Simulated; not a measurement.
Records of electronic-structure calculations.

```cif
data_rbzncl3
_symmetry_space_group_name_H-M 'Pm-3m'
_symmetry_Int_Tables_number 221
_cell_length_a 5.0073
_cell_length_b 5.0073
_cell_length_c 5.0073
_cell_angle_alpha 90.000
_cell_angle_beta 90.000
_cell_angle_gamma 90.000
_cell_volume 125.55
loop_
_atom_site_label
_atom_site_type_symbol
_atom_site_symmetry_multiplicity
_atom_site_Wyckoff_symbol
_atom_site_fract_x
_atom_site_fract_y
_atom_site_fract_z
_atom_site_occupancy
Rb1 Rb 1 a 0.00000 0.00000 0.00000 1
Zn1 Zn 1 b 0.50000 0.50000 0.50000 1
Cl1 Cl 3 c 0.50000 0.00000 0.50000 1
_calc_subject 'A hypothetical structure for RbZnCl3'
_calc_method 'DFT, PBE, plane-wave PAW, files of the set soft_1, scalar-relativistic, no spin, cell and ions relaxed at zero pressure; PAW set soft_1 (and 1 further level or step)'
_calc_program 'unnamed code'
_calc_settings_of_one_run 'cutoff 420 eV, 5×5×5 k-mesh, Fermi-Dirac occupations, smearing width 0.05 eV, PAW set soft 1'
_calc_cost '2 runs, 6.6 s in all on 4 threads of Arm Neoverse V1, shared host (the runs of this entry)'
_calc_space_group_relaxed 'Pm-3m'
_calc_conventional_cell 'a = 5.007, b = 5.007, c = 5.007 Å; α = 90.0°, β = 90.0°, γ = 90.0°'
_calc_volume_per_atom '25.11 Å³ (guess 25.74)'
```

[Logs are printed without paths, hosts, clocks, repeated set-up lines and the standing remarks that a program may print on its own settings, such as how far it seeks lower states.]

[Hosts, paths, dates, database ids (printed as entryN), source tags and the programs' standing remarks are cut or masked in the printed files.]
